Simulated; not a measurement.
# Se_N (0) in a 54-atom cell of GaN (F-43m), part 2 of 2

Wanted: the geometry of Se_N at charge 0 in GaN (F-43m), and the states that it brings. We take a cell of 54 host atoms with 1 N taken out and 1 Se put in.

Plane-wave PAW DFT, r2SCAN; relaxation and single points of a defect supercell.

So far: The structure; Relaxing the atoms, r2SCAN.

## 3. Single point on the relaxed structure

Level of this step: plane-wave PAW DFT, r2SCAN; single point of a neutral defect supercell on the structure relaxed with r2SCAN; PAW set soft_1.

This run also reports how far each state near the gap is spread, and the spin density at the nuclei.

q0_M1.point/input.yaml reads:

```yaml
crystal:
  checkpoint: "../q0_M1.relax.run"
  host: checkpoint
basis:
  ecutwfc: 500
  xc_grid: 2
hamiltonian:
  xc: r2scan
  pseudopotentials: { kind: paw, paw: { folder: soft_1 } }
kpoints:
  mp_grid: { grid: [2, 2, 2], shift: [0.5, 0.5, 0.5] }
magnetization:
  spin_polarized: true
  initial_magnetization: 1
  spin_locking: { lock_magnetization: hard }
scf:
  occupations: { method: fixed }
  max_iter: 60
output:
  forces: true
  eigenvalues: true
  charged_corrections:
    epsilon: 6.0
    static_epsilon: 10.56
    defect_position: [0.416667, 0.416667, 0.416667]
  eigenstates: { localisation: true }
  populations: true
  efg: {}
  band_densities: [{ bands: [v1, v1] }, { bands: [c1, c1] }]
  write_density: true
  write_potential: true
  volumetric_format: npy
checkpoint:
  read: "../q0_M1.relax.run"
  write: "../q0_M1.point.run"
  compress: false
  write_wavefunctions: false
  write_every: 100000
```

Command:

```console
dft run input.yaml --threads 8 --pin off --max-ram 15073MiB --backend cpu --events-out ev --progress --plain --runs-dir out
```

Numbers of over 12 decimals in the logs are rounded to 6 here.

What it wrote:

```text
[...]
crystal.checkpoint: the structure is that of <dir>, a `relax` run, at its step 6: its result, under r2scan at a charge of 0 e; 54 atoms read, 0 with a starting moment; crystal.structure_sha256 for this input is
[...]
Crystal: 54 atoms, lattice volume = 614.353 Å³
Basis set: ecut = 500 eV, 15593 PW (Γ), exchange–correlation on 144×144×144 points (8 copies of the dense FFT grid, shifted against one another)
Bands: 303, of which v1, the nominal top of the filled ones, is band 249 counted from 1 (248 counted from 0)
Symmetry: 1 space group operations
[...]
k-points: 4 of 8 (time reversal used)
[...]
Stability of the state it starts from, as read at its close in the collinear treatment: not read, because the mixer in use, unlike msr1, does not test its closes by its own steps (another_mixer); its run was given moments
Starting moments: Σ|m| = 1 μB on 54 of 54 sites; this step starts from the density that it was given
[...]
SCF iter   1: F=—  HF=-117851.083112 eV  |F-HF|=—  |Δ(HF+E_count)|=         —  Δρ=6.56e-7 (↑6.37e-7 ↓6.56e-7)  dr2=9.95e-9  dr2_τ=3.69e-11  dr2_m=8.85e-12  M=1.000 μB ∫|m|=1.057 μB  β_m=1.20  ethr=8.33e-12  ⟨swp⟩=3.0  Hψ=5982  notcnv=0
[...]
SCF iter   2: F=-117851.083112 eV  HF=-117851.083112 eV  |F-HF|=1.16e-8  |Δ(HF+E_count)|=   1.24e-8  Δρ=5.18e-7 (↑5.18e-7 ↓5.18e-7)  dr2=6.22e-9  dr2_τ=2.18e-11  dr2_m=1.31e-12  M=1.000 μB ∫|m|=1.057 μB  ethr=2.00e-12  ⟨swp⟩=6.0  Hψ=10589  notcnv=0
SCF 1 converged in 2 iterations: F = -117851.083112 eV  dr2 = 6.22e-9
[...]
this state was not tested for a lower state beside it, because the mixer in use, unlike msr1, does not test its closes by its own steps (another_mixer; see scf.mixing.algorithm and scf.lower_state_search)
SCF converged after 2 iterations
Magnetization: 1.0000 μB (249.0000 up, 248.0000 down)
Absolute magnetization: 1.0414 μB (∫|ρ↑−ρ↓|, with the PAW one-centre terms)
[...]
Per-site moments (μB) at R_I (Å): [(0.0020397, 0.802112), (0.021917, 0.802112), (0.00288614, 0.793125), [... 51 left out ...]
Free energy (F): -117851.083112 eV
[...]
Internal energy: -117851.083112 eV  (E = F + TS)
E sigma→0 (E₀):  -117851.083112 eV
Fermi energy:    12.999727 (↑ 13.386300, ↓ 9.755230) eV
[...]
--- Forces (eV/Å), atoms counted from 1 ---
  atom   1  Ga    -0.00096799    -0.00093268     0.00022324
  atom   2  N     -0.00284448    -0.00104046    -0.00028876
  [... 9 atoms left out ...]
  atom  12  N     -0.00139309     0.00265194     0.00138799
  [... 11 atoms left out ...]
  atom  24  N      0.00338901    -0.00095922     0.00021107
  [... 2 atoms left out ...]
  atom  27  Ga    -0.00595022    -0.00730602    -0.00673289
  atom  28  Se     0.00488677     0.00281812     0.00352095
  atom  29  Ga    -0.00009093    -0.00248041     0.00270894
  atom  30  N     -0.00243267    -0.00159277    -0.00240244
  [... 2 atoms left out ...]
  atom  33  Ga    -0.00235727     0.00206477    -0.00286849
  [... 6 atoms left out ...]
  atom  40  N     -0.00031144     0.00027581     0.00044180
  [... 4 atoms left out ...]
  atom  45  Ga     0.00119620     0.00018391     0.00223612
  atom  46  N     -0.00020175    -0.00117011    -0.00213683
  [... 8 atoms left out ...]
  max |Σ_I F_I| component: 2.99e-3 eV/Å
--- PAW observables at the nuclei: V_zz in 10²¹ V/m², potentials from the cell's mean, atoms counted from 1 ---
  [... 22 lines on atoms farther from the defect left out ...]
  atom  12  N  V_zz =    +1.571587   η = 0.9670   by run symmetry: allowed
            electrostatic potential = -518.316253 V   contact ρ = 1412.628648 e/Å³   contact ρ_s (e/Å³): all electrons +0.569836, valence +0.557270
  [... 22 lines on atoms farther from the defect left out ...]
  atom  24  N  V_zz =    +1.571813   η = 0.9666   by run symmetry: allowed
[...]
atom  27  Ga V_zz =    +9.795150   η = 0.0007   by run symmetry: allowed
[...]
atom  28  Se V_zz =    +0.123664   η = 0.0856   by run symmetry: allowed
[...]
atom  29  Ga V_zz =    +9.787704   η = 0.0059   by run symmetry: allowed
[...]
atom  30  N  V_zz =    +1.564297   η = 0.8486   by run symmetry: allowed
[...]
atom  33  Ga V_zz =    +9.793680   η = 0.0051   by run symmetry: allowed
[...]
atom  40  N  V_zz =    +1.567886   η = 0.9675   by run symmetry: allowed
[...]
atom  45  Ga V_zz =    +9.784455   η = 0.0064   by run symmetry: allowed
[...]
atom  46  N  V_zz =    +1.561071   η = 0.8492   by run symmetry: allowed
[...]
--- Band table (eV; the first three rows and the last of 8) ---
[...]
[... further k-points left out ...]
--- Löwdin populations: 54 sites ---
  site symbol       q [e]    m [muB]
     0     Ga     12.1694     0.0098
     1      N      5.8090     0.0274
  [... 9 atoms left out ...]
    11      N      5.8114     0.0172
  [... 11 atoms left out ...]
    23      N      5.8113     0.0172
  [... 2 atoms left out ...]
    26     Ga     12.2967     0.0350
    27     Se     15.9669    -0.0019
    28     Ga     12.2942     0.0311
    29      N      5.8105     0.0159
  [... 2 atoms left out ...]
    32     Ga     12.2942     0.0312
  [... 6 atoms left out ...]
    39      N      5.8113     0.0170
  [... 4 atoms left out ...]
    44     Ga     12.2940     0.0307
    45      N      5.8105     0.0157
  [... 8 atoms left out ...]
  spilling = 0.001713 (of n_electrons = 497.000000)
--- Band densities, each state counted as filled ---
  window                                       electrons  max residual (eV)  cut levels
  bands: [v1, v1]                    1.000000 + 1.000000             1.9e-5           0
  bands: [c1, c1]                    1.000000 + 1.000000             3.1e-5           0
```

It took 79 s on 8 threads of Intel Xeon Platinum 8259CL at 2.50GHz (Skylake/Cascade Lake), shared host; peak memory 7.8 GiB; 8.7 min of CPU time.

States next to the filling edge at the first k-point, on the run's own zero (eigenstates.tsv). The participation number counts the atoms that a state is spread over, of 54; bands count from 0.

| spin | band | energy (eV) | occupation | participation | largest share on | share |
| --- | --- | --- | --- | --- | --- | --- |
| down | 242 | 9.058 | 1.00 | 29.7 | N42 | 0.07 |
| down | 243 | 9.064 | 1.00 | 17.3 | Se28 | 0.15 |
| down | 244 | 9.319 | 1.00 | 29.1 | Se28 | 0.08 |
| down | 245 | 9.319 | 1.00 | 29.1 | Se28 | 0.08 |
| down | 246 | 9.755 | 1.00 | 32.1 | Se28 | 0.06 |
| down | 247 | 9.755 | 1.00 | 32.0 | Se28 | 0.06 |
| down | 248 | 12.613 | 0.00 | 52.7 | N2 | 0.03 |
| down | 249 | 14.039 | 0.00 | 41.1 | Ga27 | 0.08 |
| down | 250 | 14.206 | 0.00 | 37.7 | Ga33 | 0.06 |
| down | 251 | 14.207 | 0.00 | 37.7 | Ga45 | 0.08 |
| down | 252 | 14.390 | 0.00 | 47.1 | Ga27 | 0.05 |
| up | 243 | 9.035 | 1.00 | 16.7 | Se28 | 0.15 |
| up | 244 | 9.292 | 1.00 | 28.9 | Se28 | 0.08 |
| up | 245 | 9.292 | 1.00 | 28.8 | Se28 | 0.08 |
| up | 246 | 9.726 | 1.00 | 31.9 | Se28 | 0.06 |
| up | 247 | 9.726 | 1.00 | 31.9 | Se28 | 0.06 |
| up | 248 | 12.502 | 1.00 | 52.2 | N2 | 0.03 |
| up | 249 | 13.871 | 0.00 | 36.8 | Ga27 | 0.09 |
| up | 250 | 14.058 | 0.00 | 33.4 | Ga33 | 0.07 |
| up | 251 | 14.061 | 0.00 | 33.5 | Ga45 | 0.09 |
| up | 252 | 14.285 | 0.00 | 46.4 | Ga27 | 0.05 |
| up | 253 | 14.652 | 0.00 | 42.6 | Ga47 | 0.04 |

Valence electrons by atom (Löwdin), nearest atoms first, with the excess over far atoms of the same element, which can also hold differences between inequivalent host sites (the log counts sites from 0):

| atom | distance from the centre (Å) | electrons | excess |
| --- | --- | --- | --- |
| Se28 | 0.01 | 15.967 | - |
| Ga29 | 2.29 | 12.294 | 0.116 |
| Ga45 | 2.30 | 12.294 | 0.116 |
| Ga33 | 2.30 | 12.294 | 0.116 |
| Ga27 | 2.30 | 12.297 | 0.119 |
| N30 | 3.22 | 5.811 | 0.002 |
| N24 | 3.22 | 5.811 | 0.002 |
| N12 | 3.22 | 5.811 | 0.002 |

The atoms' spheres hold 0.46 of the 1 μB, none over 0.03 μB.

Contact couplings A = (2/3) μ0 ge μB gN μN ρs / (2S h), for each element's most abundant magnetic isotope:

| atom | isotope | distance from the centre (Å) | contact spin density (e/Å³) | A (MHz) |
| --- | --- | --- | --- | --- |
| Ga27 | 69Ga | 2.30 | 1.05 | 166.7 |
| Ga33 | 69Ga | 2.30 | 0.946 | 150.7 |
| Ga29 | 69Ga | 2.29 | 0.944 | 150.5 |
| Ga45 | 69Ga | 2.30 | 0.932 | 148.6 |
| Ga15 | 69Ga | 3.74 | 0.666 | 106.1 |
| Ga31 | 69Ga | 3.75 | 0.665 | 106.1 |
| Ga11 | 69Ga | 3.74 | 0.665 | 106.1 |
| Ga23 | 69Ga | 3.74 | 0.665 | 106.1 |
| Ga39 | 69Ga | 3.74 | 0.663 | 105.7 |
| Ga43 | 69Ga | 3.75 | 0.663 | 105.7 |

Spin density in the ac plane at fractional y = 0.417, through the centre, with atoms of N and Se within 0.45 Å of it.

Values in units of 1e-2 e/Å³, 13 rows by 16 columns, each cell a mean:
```
0.1 0.1 0.0 0.0 0.1 0.1 0.0 0.0 0.0 0.3 0.4 0.3 0.0 0.0 0.0 0.0
0.1 0.0 0.2 0.2 0.1 0.0 0.0 0.0 0.0 0.1 0.1 0.1 0.1 0.0 0.0 0.0
0.6 1.3 0.2 0.2 0.1 0.3 1.2 0.2 0.0 0.0 0.2 1.5 0.9 0.1 0.0 0.0
0.1 1.3 1.1 0.0 0.1 0.1 1.6 0.7 0.0 0.2 0.1 0.9 2.0 0.4 0.1 0.2
0.3 0.1 0.2 0.0 0.0 0.0 0.0 0.1 0.0 0.3 0.4 0.1 0.2 0.1 0.1 0.4
0.3 0.1 0.0 0.0 0.0 0.0 0.0 0.0 0.0 0.1 0.2 0.2 0.1 0.0 0.1 0.2
0.1 0.2 0.0 0.0 0.0 0.0 0.0 0.0 0.0 0.0 0.0 0.2 0.1 0.0 0.0 0.0
0.5 2.1 0.9 0.0 0.0 0.0 0.0 0.0 0.0 0.0 0.1 1.3 1.5 0.3 0.0 0.0
0.0 0.5 0.4 0.0 0.0 0.0 0.0 0.0 0.0 0.0 0.0 0.1 0.5 0.2 0.0 0.1
0.1 0.1 0.1 0.2 0.2 0.0 0.0 0.0 0.0 0.0 0.0 0.1 0.2 0.1 0.1 0.1
0.4 0.3 0.1 0.3 0.1 0.1 0.3 0.0 0.0 0.0 0.1 0.3 0.1 0.2 0.2 0.0
1.2 2.8 0.7 0.1 0.1 0.4 2.3 0.6 0.0 0.1 0.1 1.3 1.6 0.1 0.1 0.0
0.2 1.3 1.2 0.1 0.1 0.0 0.7 0.3 0.0 0.3 0.3 0.1 0.7 0.4 0.0 0.1
```
Columns run along a (9.5 Å), rows up along c (9.5 Å). Atoms in or near the plane, at fractional coordinates: N at (0.08, 0.08), N at (0.08, 0.42), N at (0.08, 0.75), N at (0.42, 0.08), Se at (0.42, 0.42), N at (0.42, 0.75), N at (0.75, 0.08), N at (0.75, 0.42), N at (0.75, 0.75).

Valence density in the ac plane at fractional y = 0.417, through the centre, with atoms of N and Se within 0.45 Å of it. It is the smooth field of the valence electrons, not physical close to the nuclei.

Ten steps, logarithmic in the rise over the least value, from '_' (0 e/Å³) to '@' (45 e/Å³), each cell a mean:
```
::............::::::............::::::............::::
....__________........__________....::..__________....
....____________......____________......____________..
::::..__________..::::::..________..::::..__________..
--==--::..______..--====::..______..--==--::..______..
--======::..____..::======::..____..::======::..____..
::--====--..........--====--........::--====--........
....::::::............::::::....::::....::--::....::::
::........____......____........::::::............::::
....____________....____________........__________....
....____________......____________......____________..
::::..__________..::::::..________..::::....________..
--==--::________..--**++--..______..::==--::..______..
--======::______..--%%@@##::..____..::======::..____..
::--====--..____..::++%%%%==::..____..--====--::......
..::::--::..........::--==--::..........::--::......::
::................................................::::
....__________......______________........________....
....____________......______________......__________..
::::..__________..::::..__________....::....________..
--==--::..______..::----::________..::----::..______..
::======::..____..::======::______..::======::..____..
::--====--........::--====--........::--====--........
....::--::....::::..::----::......::..::::----::..::::
```
Columns run along a (9.5 Å), rows up along c (9.5 Å). Atoms in or near the plane, at fractional coordinates: N at (0.08, 0.08), N at (0.08, 0.42), N at (0.08, 0.75), N at (0.42, 0.08), Se at (0.42, 0.42), N at (0.42, 0.75), N at (0.75, 0.08), N at (0.75, 0.42), N at (0.75, 0.75).

Electrostatic potential energy in the ac plane at fractional y = 0.417, through the centre, with atoms of N and Se within 0.45 Å of it. With pseudopotentials it is smooth inside the atoms' cores, unlike the true potential.

Values in eV, 13 rows by 16 columns, each cell a mean:
```
  2   8  12   9   3   5   5  12  11   3   6   2  10  12   6   5
  3   8  13  13  10   4   6  13  14  12   6   4  11  14  13   8
-16 -21   6  10  10  -1 -26  -5  13  13   8 -22 -12  11  12  11
 -4 -29 -12   4   1   3 -20 -27   5   3   5 -13 -32  -2   4   4
  3   7   9   9   1   0   8   8   9   2   7   3   7   9   4   7
  2   8  13  13   9   4   8  13  13   9   4   3  11  14  11   5
 -7  -5  12  13   9  -5  -1   1  12  14  10 -10   0  13  13  12
-13 -36  -8  11   9  -3  11   6   0  10  10 -20 -35  -1   8   8
  3  -3   0   4   1   3  -1  -3  -2   5   1   2  -5   3   2   5
  2   7  12   8   1   0   8  10  10   9   2   0   6  12   8   3
  2   5  13  13  10   5   5  13  14  14  11   2   7  12  13  11
-15 -32  -2  11  10  -1 -32 -13  11  10   9 -25 -25   6  10  10
  2 -17 -11   5   2   3 -12 -22   4   2   3  -3 -23  -4   2   3
```
Columns run along a (9.5 Å; values clipped at the 3rd and 97th percentile), rows up along c (9.5 Å). Atoms in or near the plane, at fractional coordinates: N at (0.08, 0.08), N at (0.08, 0.42), N at (0.08, 0.75), N at (0.42, 0.08), Se at (0.42, 0.42), N at (0.42, 0.75), N at (0.75, 0.08), N at (0.75, 0.42), N at (0.75, 0.75).

## 4. What came out

```json
{"charge": "0", "total moment": "1.00 μB, locked in the input", "energy gained in the first finished relaxation of this state as set up": "8.79 eV, from the randomly displaced start", "largest displacement from the ideal sites": "0.35 Å", "neighbours of Se28": "Ga 2.30, Ga 2.30, Ga 2.30, Ga 2.30, N 3.23, N 3.23, N 3.23, N 3.23, N 3.23, N 3.23, N 3.23, N 3.23, N 3.23, N 3.23 Å", "move of Se28 off its site": "0.00 Å", "states at the filling edge": "highest filled above lowest empty"}
```

**Reading.** At charge 0 the cell relaxes by 8.79 eV from its start (a figure that depends in part on that start) in its first finished relaxation; after the last one (r2SCAN) atoms stand up to 0.35 Å from the ideal sites. The energy fell by 8.790 eV from the randomly displaced start; against the sites as typed, Ga27 ends farthest off, by 0.35 Å, once the mean shift is taken out. Under r2SCAN at a 2×2×2 shifted mesh, the highest filled level lies above the lowest empty one, over k-points or spin channels, which fixed occupations don't describe. Under r2SCAN the spin or a carrier reads as spread out; as far as it is, those hyperfine couplings shrink as the cell grows and aren't those of a centre alone. Keep in mind: r2SCAN makes the gap too small and tends to spread out bound carriers.

[Logs are printed without paths, hosts, clocks, repeated set-up lines and the standing remarks that a program may print on its own settings, such as how far it seeks lower states.]

[Hosts, paths, dates, database ids (printed as entryN), source tags and the programs' standing remarks are cut or masked in the printed files.]

[A defect's name tells the site on which it was built; relaxed atoms can leave that site.]

[For some hosts the program warned that the k-mesh of the response run may be too coarse for force constants and the static dielectric constant; such warnings are not shown here.]
